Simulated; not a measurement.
Records of electronic-structure calculations.

### Twisted h-AlN/h-SiC alternating trilayer, 27.80° (78 atoms): support functions against a reference

The cell holds 78 atoms: 26 Al, 26 N, 13 Si and 13 C. Cell: a = 11.231 Å, b = 11.231 Å, c = 20.350 Å, α = 90.0°, β = 90.0°, γ = 120.0°. It derives from AlN and SiC. h-AlN (a = 3.13 A) under h-SiC (a = 3.1 A), alternating trilayer, commensurate cell of 13 unit cells a layer, twist 27.80 deg, both strained to the mean lattice constant; facing atoms 3.16, 3.19 A apart; 14 A of vacuum; flat layers, displaced by a Gaussian of 0.01 A. Regions: layer 1, 26 atoms (13 Al and 13 N); layer 2, 26 atoms (13 Si and 13 C); layer 3, 26 atoms (13 Al and 13 N). Vacuum lies along c.

* method: Kohn-Sham DFT, PBE+D3(BJ), PAW (set soft_2), plane waves (and 3 further levels or steps)
* program: unnamed code
* settings of one run: cutoff 420 eV, 1×1×1 k-mesh, fixed occupations, threads 4, repeats 1×1×1
* cost: 11 runs, 33 min in all on 4 threads of Arm Neoverse V1, shared host (the runs of this entry)
* notes: One k-point samples the zone, so gaps and level spacings can miss the band edges. The program’s warnings: xc potential rough in thin density. The geometry was built by rule, was displaced at random and isn’t relaxed at this level: its force components are 0.38 eV/Å r.m.s. Beside vacuum, support functions can miss their usual error bounds without a warning. Only the Γ point is sampled, in a cell whose shortest periodic width is 10 Å.
* free energy per atom: -455.5922 eV/atom
* r.m.s. force component: 0.3803 eV/Å
* spacing of highest filled and lowest empty level: 1.577 eV
* potential in mid-vacuum, over the Fermi level: 4.733 eV
* wall time of the 10 DFT runs: 33 min

Against plane waves at 420 eV, the forces differ by 0.24 meV/Å (0.064 %) with support functions medium, and by 0.18 meV/Å in the closest run (support functions high). At 78 atoms the fastest of the runs at a preset level, support functions low, takes roughly 4.1 times the time of plane waves (whose run also made extra analyses, so the like-for-like ratio is larger), in 12 SCF cycles against 9.

[Hosts, paths, dates, database ids (printed as entryN), source tags and the programs' standing remarks are cut or masked in the printed files.]
